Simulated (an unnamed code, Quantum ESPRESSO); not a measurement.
# Evanescent states of MgF2, fluorite type, lattice constant set to 4.636 Å, part 4 of 4

Aim: how fast states decay in the gap of MgF2, fluorite type, lattice constant set to 4.636 Å.

Quantum ESPRESSO 7.5; plane-wave DFT, LDA, GBRV ultrasoft pseudopotentials; cross-check by the unnamed code with PAW datasets.

So far. Step 2 (Self-consistent run): The run needed 8 iterations to bring the estimated error under 1e-09 Ry.

The structure was built from a prototype and need not be the compound's stable phase.

### 6. Cross-check with the unnamed code

A second code with its own PAW datasets, on the same atoms.

Level of this step: plane-wave DFT, LDA, unnamed-code PAW (unnamed code).

File input.yaml:

```yaml
crystal:
  lattice:
    - [3.2781470376, 0.0, 0.0]
    - [0.0, 3.2781470376, 0.0]
    - [0.0, 0.0, 4.636]
  atoms:
    - { symbol: Mg, position: [0.0, 0.0, 0.0] }
    - { symbol: F, position: [0.5, 0.0, 0.25] }
    - { symbol: F, position: [0.0, 0.5, 0.25] }
    - { symbol: Mg, position: [0.5, 0.5, 0.5] }
    - { symbol: F, position: [0.5, 0.0, 0.75] }
    - { symbol: F, position: [0.0, 0.5, 0.75] }
kpoints:
  mp_grid: { grid: [8, 8, 6] }
hamiltonian:
  xc: lda
scf:
  occupations: { method: fixed }
  convergence: { dr2_threshold: 1.0e-09 }
output:
  transmission:
    leads: [[0, 0]]
    kpoints: [[0, 0], [0.5, 0], [0.5, 0.5], [0.25, 0]]
    e_range: [-1.96, 8.96]
    de: 0.28
```

Run with:

```sh
$ dft run input.yaml --threads 2 --pin off --max-ram 4096MiB --backend cpu --events-out ev --progress --plain --runs-dir out
```

Numbers of over 12 decimals in the logs are rounded to 6 here.

The program printed:

```text
Engine: dft, aarch64-unknown-linux-gnu
Pseudopotentials: kind: paw
Pseudopotential: Mg, paw, valence charge 10, recommended cutoff 420 eV (normal), Mg.paw
Pseudopotential: F, paw, valence charge 7, recommended cutoff 420 eV (normal), F.paw
Functional definition: SPW92
  exchange = slater_x
  correlation = pw_c
Crystal: 6 atoms, lattice volume = 49.820 Å³
Basis set: ecut = 420 eV, 999 PW (Γ)
Bands: 30, of which v1, the nominal top of the filled ones, is band 24 counted from 1 (23 counted from 0)
Symmetry: 32 space group operations
Space group: Fm-3m (ITA 225), of the structure as read, at distance tolerance 3.7e-5 Å
k-points: 60 of 384
Non-local potential: Mg, projectors of the file, l = 0: 3, l = 1: 2, l = 2: 1
Non-local potential: F, projectors of the file, l = 0: 2, l = 1: 2, l = 2: 1
PAW form: soft (Blöchl's): semilocal exchange-correlation on the pseudo side does not see the compensation charge
PAW frozen core: Mg, regenerated for the run's functional, and the local potential with it (the file was generated under x = pbe(κ = 0.804, μ = 0.219515), c = pbe(β = 0.066725))
PAW frozen core: F, regenerated for the run's functional, and the local potential with it (the file was generated under x = pbe(κ = 0.804, μ = 0.219515), c = pbe(β = 0.066725))
PAW one-centre angular grid: Mg, 110 points (default); XC on 64 Gauss nodes
PAW one-centre angular grid: F, 110 points (default); XC on 64 Gauss nodes
Initial density: superposition of atomic densities (neutral atoms: chi_scale 0, normalization atom), corrected by the library's trained network
Initial wavefunctions: pseudopotential atomic-orbital guess
Functional: x = slater, c = lda
SCF iter   1: F=—  HF=-6987.537237 eV  |F-HF|=—  |Δ(HF+E_count)|=         —  Δρ=2.34e-2  dr2=1.69e-1  ethr=1.77e-3  ⟨swp⟩=5.0  Hψ=6896  notcnv=0  defer=231
preconditioner: auto → Resta (q_TF=auto, 2.711 Å⁻¹)  ε∞=3.0  [insulator: Δε(μ)=7.280 eV  Ē_g=21.020 eV  n_scr=20 (ndim 8)  ℏωp=29.8 eV  f_vac=0.052  ε∞_Penn≈3.0]
SCF iter   2: F=—  HF=-6987.473037 eV  |F-HF|=—  |Δ(HF+E_count)|=   6.42e-2  Δρ=5.13e-3  dr2=5.36e-3  ethr=3.51e-4  ⟨swp⟩=2.1  Hψ=3082  notcnv=0  defer=240
SCF iter   3: F=—  HF=-6987.470536 eV  |F-HF|=—  |Δ(HF+E_count)|=   2.50e-3  Δρ=2.12e-3  dr2=1.06e-3  ethr=1.12e-5  ⟨swp⟩=2.0  Hψ=3247  notcnv=0  defer=240
SCF iter   4: F=—  HF=-6987.470298 eV  |F-HF|=—  |Δ(HF+E_count)|=   2.38e-4  Δρ=4.81e-4  dr2=5.43e-5  ethr=2.20e-6  ⟨swp⟩=1.9  Hψ=2617  notcnv=0  defer=209
SCF iter   5: F=—  HF=-6987.470293 eV  |F-HF|=—  |Δ(HF+E_count)|=   5.47e-6  Δρ=5.65e-5  dr2=1.16e-6  ethr=1.13e-7  ⟨swp⟩=1.0  Hψ=1701  notcnv=0  defer=113
SCF iter   6: F=—  HF=-6987.470291 eV  |F-HF|=—  |Δ(HF+E_count)|=   1.72e-6  Δρ=7.18e-6  dr2=2.04e-8  ethr=2.41e-9  ⟨swp⟩=1.9  Hψ=1901  notcnv=0  defer=113
SCF iter   7: F=-6987.470291 eV  HF=-6987.470291 eV  |F-HF|=1.55e-11  |Δ(HF+E_count)|=   9.84e-9  Δρ=1.22e-6  dr2=7.45e-10  ethr=2.08e-12  ⟨swp⟩=8.3  Hψ=6569  notcnv=0
SCF 1 converged in 7 iterations: F = -6987.470291 eV  dr2 = 7.45e-10
  greatest PAW one-centre occupation: 1.000 electrons in one spin orbital (limit 2), on the Mg atom at site 3 (counted from 0), in its partial waves of l = 1
transmission: 10 of 40 steps passed
transmission: 20 of 40 steps passed
transmission: 30 of 40 steps passed
transmission: 40 of 40 steps passed
SCF converged after 7 iterations
Free energy (F): -6987.470291 eV
Harris-Foulkes:  -6987.470291 eV  (|F-HF|=1.55e-11)
Internal energy: -6987.470291 eV  (E = F + TS)
E sigma→0 (E₀):  -6987.470291 eV
Fermi energy:    6.165850 eV
--- Per-component energies (eV) ---
  E_band       = -668.610900
  E_kinetic    = 995.831010
  E_local      = -4573.946576  (includes V_loc(G=0)·N_el)
  E_nonlocal   = 496.238007
  E_hartree    = 1614.503831
  E_xc         = -377.296728
  E_vxc        = -488.931967  (∫ρ·V_xc dr)
  E_paw        = -1294.736388  (= ΣΔE_a)
  E_vpaw       = -326.817887  (= ΣTr[D̂ρ^β])
  E_aug_tail   = 0.008369  (compensation charges beyond the density's cutoff)
  E_ewald      = -3848.825781
  E_core_change = 0.753966  (= ΣΔE_core)
  E_smearing   = -0.000000  (= −TS)
  E_closure    = -0.000000  (closes the sum)
  Σ components = -6987.470291   (vs F -6987.470291, Δ=0.00e0)
--- Band table (eV; the first three rows and the last of 60) ---
  k-point 0: bands = [... 20 lower, 5.2953, 5.6858, 5.6858, 6.1658, 13.6871, 17.4686, 20.1824, 21.2552, ... 2 higher]
  k-point 1: bands = [... 20 lower, 5.3207, 5.6586, 5.6586, 5.8949, 14.0359, 17.4961, 19.3298, 21.4057, ... 2 higher]
  k-point 2: bands = [... 20 lower, 5.3906, 5.3906, 5.5854, 5.5854, 14.8991, 17.0691, 18.9168, 20.4700, ... 2 higher]
  k-point 59: bands = [... 20 lower, 5.8640, 5.8640, 5.9764, 5.9764, 18.5136, 18.5136, 20.9566, 20.9566, ... 2 higher]
--- Transmission ---
  basis      : 97 plane waves across, 10 finite elements along
  points     : 4, as listed
  energies   : 40 from -1.960000 to 8.960000 eV about the Fermi level, 0.280000 eV apart; the leads are filled to 3.760640 eV, and channels, transmission and decay are at 3.640000 eV
  crystal 0  : F4Mg2, at the sites [0, 0], period 4.6360 Å: whole cells are its period
    offset         : up to 0.0000 Å between an atom of the period and one for which it stands
    channels       : 0.000000e0 a spin
    conductance    : none, the energies end too early or step too widely for 300 K: set another output.transmission.e_range or a lower de, or, where they end at an eighth of basis.ecutwfc, a higher one
    slowest decay  : 0.4850 /Å at (0.0000, 0.0000)
```

Wall time 11 s (2 threads of Arm Neoverse V2, shared host); peak memory 0.33 GiB.

This step gave:

```
free energy                                      : -6987.4703 eV
gap by band count                                : 7.521 eV
symmetry operations                              : 32
slowest decay at the grid energy nearest mid-gap : 0.485 Å⁻¹
peak of the smallest κ at the zone centre        : 0.4850 Å⁻¹
peak of the smallest κ at (1/4, 0)               : 0.5563 Å⁻¹
valence top, on the run's zero                   : 6.166 eV
```

K across = (0, 0) in the cell's reciprocal vectors; values within 0.0025 1/Å of each other count once, columns are sorted by size at each energy, a dash where no further value was kept. The Im kz of the slowest decaying states by energy, zero at the highest filled level of the SCF mesh:

```
energy (eV)  decay 1 (Å⁻¹)  decay 2 (Å⁻¹)  decay 3 (Å⁻¹)
      -1.96          0.856           1.19              -
      -1.68          0.882           1.09              -
      -1.12          0.641          0.992              -
      -0.84         0.0574           1.01              -
      -0.56          0.179           1.02              -
       0.00         0.0191          0.288          0.802
       0.28          0.222          0.324          0.943
       0.56          0.309          0.355           1.04
       1.12          0.402          0.422           1.09
       1.40          0.420          0.464           1.10
       1.68          0.436          0.501           1.10
       2.24          0.460          0.561           1.11
       2.52          0.469          0.587           1.11
       2.80          0.476          0.610           1.11
       3.36          0.484          0.649           1.11
       3.64          0.485          0.667           1.11
       4.20          0.481          0.697           1.10
       4.48          0.476          0.710           1.10
       4.76          0.468          0.722           1.10
       5.32          0.444          0.743           1.08
       5.60          0.428          0.752           1.08
       5.88          0.407          0.761           1.07
       6.44          0.349          0.775           1.06
       6.72          0.309          0.781           1.05
       7.00          0.255          0.787           1.04
       7.56          0.796           1.02           1.16
       7.84          0.800          0.984           1.01
       8.12          0.803          0.949          0.995
       8.68          0.807          0.874          0.970
       8.96          0.809          0.833          0.956
```

K across = (0, 0) in the cell's reciprocal vectors. Table of Re kz of states that move upwards by energy, zero at the highest filled level of the SCF mesh:

```
energy (eV)  channel 1 (Å⁻¹)  channel 2 (Å⁻¹)  channel 3 (Å⁻¹)
      -1.96           -0.367            0.662                -
      -1.40           -0.557           -0.246                -
      -0.84           -0.413            0.249            0.249
      -0.28           -0.229                -                -
       0.00                -                -                -
       0.56                -                -                -
       1.12                -                -                -
       1.68                -                -                -
       2.24                -                -                -
       2.80                -                -                -
       3.36                -                -                -
       3.64                -                -                -
       4.20                -                -                -
       4.76                -                -                -
       5.32                -                -                -
       5.88                -                -                -
       6.44                -                -                -
       7.00                -                -                -
       7.28                -                -                -
       7.84            0.216                -                -
       8.40            0.375                -                -
       8.96            0.501                -                -
```

K across = (1/2, 0) in the cell's reciprocal vectors; values within 0.0025 1/Å of each other count once, columns are sorted by size at each energy, a dash where no further value was kept. Table of Im kz of the slowest decaying states by energy, zero at the highest filled level of the SCF mesh:

```
energy (eV)  decay 1 (Å⁻¹)  decay 2 (Å⁻¹)  decay 3 (Å⁻¹)
      -1.96          0.430          0.478              -
      -1.68          0.595          0.623              -
      -1.12          0.743          0.829              -
      -0.84          0.796          0.895              -
      -0.56          0.839          0.949              -
       0.00          0.258          0.908           1.03
       0.28          0.320          0.935           1.06
       0.56          0.369          0.959           1.09
       1.12          0.444          0.998           1.13
       1.40          0.474           1.01           1.15
       1.68          0.500           1.03           1.16
       2.24          0.544           1.05           1.18
       2.52          0.563           1.06           1.19
       2.80          0.580           1.07           1.20
       3.36          0.608           1.08           1.21
       3.64          0.620           1.08           1.22
       4.20          0.640           1.09           1.23
       4.48          0.648           1.09           1.23
       4.76          0.655           1.09           1.23
       5.32          0.666           1.09           1.23
       5.60          0.670           1.09           1.23
       5.88          0.673           1.08           1.22
       6.44          0.676           1.08           1.22
       6.72          0.675           1.07           1.22
       7.00          0.674           1.07           1.21
       7.56          0.667           1.05           1.20
       7.84          0.662           1.05           1.20
       8.12          0.655           1.04           1.19
       8.68          0.635           1.02           1.18
       8.96          0.622           1.01           1.17
```

K across = (1/2, 1/2) in the cell's reciprocal vectors; values within 0.0025 1/Å of each other count once, columns are sorted by size at each energy, a dash where no further value was kept. The Im kz of the slowest decaying states by energy, zero at the highest filled level of the SCF mesh:

```
energy (eV)  decay 1 (Å⁻¹)  decay 2 (Å⁻¹)  decay 3 (Å⁻¹)
      -1.96          0.759           1.22              -
      -1.40          0.800           1.03              -
      -0.84          0.707          0.831              -
      -0.28         0.0825          0.176          0.854
       0.00         0.0396          0.267          0.863
       0.56          0.380          0.791          0.876
       1.12          0.455          0.884           1.00
       1.68          0.512          0.888           1.13
       2.24          0.557          0.887           1.22
       2.80          0.593          0.883           1.29
       3.36          0.622          0.876           1.34
       3.64          0.634          0.871           1.36
       4.20          0.655          0.859           1.39
       4.76          0.671          0.843           1.42
       5.32          0.683          0.825           1.44
       5.88          0.691          0.802           1.46
       6.44          0.696          0.777           1.47
       7.00          0.697          0.747           1.48
       7.28          0.697          0.730           1.49
       7.84          0.693           1.49              -
       8.40          0.650          0.685           1.50
       8.96          0.600          0.674           1.50
```

K across = (1/4, 0) in the cell's reciprocal vectors; values within 0.0025 1/Å of each other count once, columns are sorted by size at each energy, a dash where no further value was kept. The Im kz of the slowest decaying states by energy, zero at the highest filled level of the SCF mesh:

```
energy (eV)  decay 1 (Å⁻¹)  decay 2 (Å⁻¹)  decay 3 (Å⁻¹)
      -1.96          0.263          0.700          0.763
      -1.68          0.134          0.478          0.812
      -1.12          0.125          0.888          0.958
      -0.84          0.459          0.511          0.917
      -0.56          0.158          0.675          0.697
       0.00          0.156          0.295          0.868
       0.28          0.264          0.338          0.933
       0.56          0.334          0.373          0.987
       1.12          0.429          0.433           1.04
       1.40          0.451          0.472           1.04
       1.68          0.470          0.505           1.05
       2.24          0.502          0.560           1.06
       2.52          0.514          0.584           1.07
       2.80          0.525          0.605           1.07
       3.36          0.542          0.641           1.07
       3.64          0.548          0.657           1.07
       4.20          0.555          0.684           1.07
       4.48          0.556          0.696           1.07
       4.76          0.556          0.707           1.06
       5.32          0.550          0.726           1.05
       5.60          0.545          0.734           1.05
       5.88          0.537          0.741           1.04
       6.44          0.514          0.753           1.03
       6.72          0.498          0.758           1.02
       7.00          0.479          0.762           1.01
       7.56          0.426          0.769          0.993
       7.84          0.390          0.771          0.983
       8.12          0.345          0.772          0.971
       8.68          0.197          0.773          0.947
       8.96          0.772          0.934           1.01
```

### 7. Worked from the printed numbers

T falls as exp(−2κd). With κ = 0.483 1/Å, 10 Å of barrier pass exp(−2 × 0.483 × 10) = 6.4e-5 of that channel, interfaces aside.

### 8. Summary of results

| Property | Result |
| --- | --- |
| gap on the SCF mesh | 7.48 eV |
| smallest κ at mid-gap among the four k points, at the zone centre | 0.483 Å⁻¹ |
| peak of the smallest κ in the stop band at the zone centre | 0.483 Å⁻¹ |
| peak of the smallest κ in the stop band at (1/4, 0) | 0.554 Å⁻¹ |
| energy of the peak at the zone centre, over the highest filled level | 3.64 eV |
| peak at the zone centre by the unnamed code | 0.485 Å⁻¹ |

With a gap of 7.48 eV on the mesh, the smallest κ at mid-gap among the four k points, at the zone centre is 0.483 Å⁻¹ (LDA, GBRV ultrasoft). For a barrier with the Fermi level at mid-gap the slowest state found, at the zone centre, loses a factor of ten in probability every 2.4 Å or so. Stop bands away from the zone centre are mostly wider than the gap, so their peaks can lie above the conduction bottom. At the zone centre pwcond's peak is 0.483 and the unnamed code's 0.485 1/Å, 0 % apart. The cell is the a/√2 one, turned by 45°, with two primitive cells, so X along [001] folds onto kz = 0. A semilocal gap is too small, often by a third to a half and by more in narrow-gap crystals, so real barriers decay faster.

[Logs are printed without paths, hosts, clocks, repeated set-up lines and the standing remarks that a program may print on its own settings, such as how far it seeks lower states.]

[Hosts, paths, dates, database ids (printed as entryN), source tags and the programs' standing remarks are cut or masked in the printed files.]

[Maps of the electrostatic potential energy from the unnamed code leave out the sawtooth potential of an applied field or a dipole correction, so their vacuum need not be flat; planar profiles and work functions include it.]
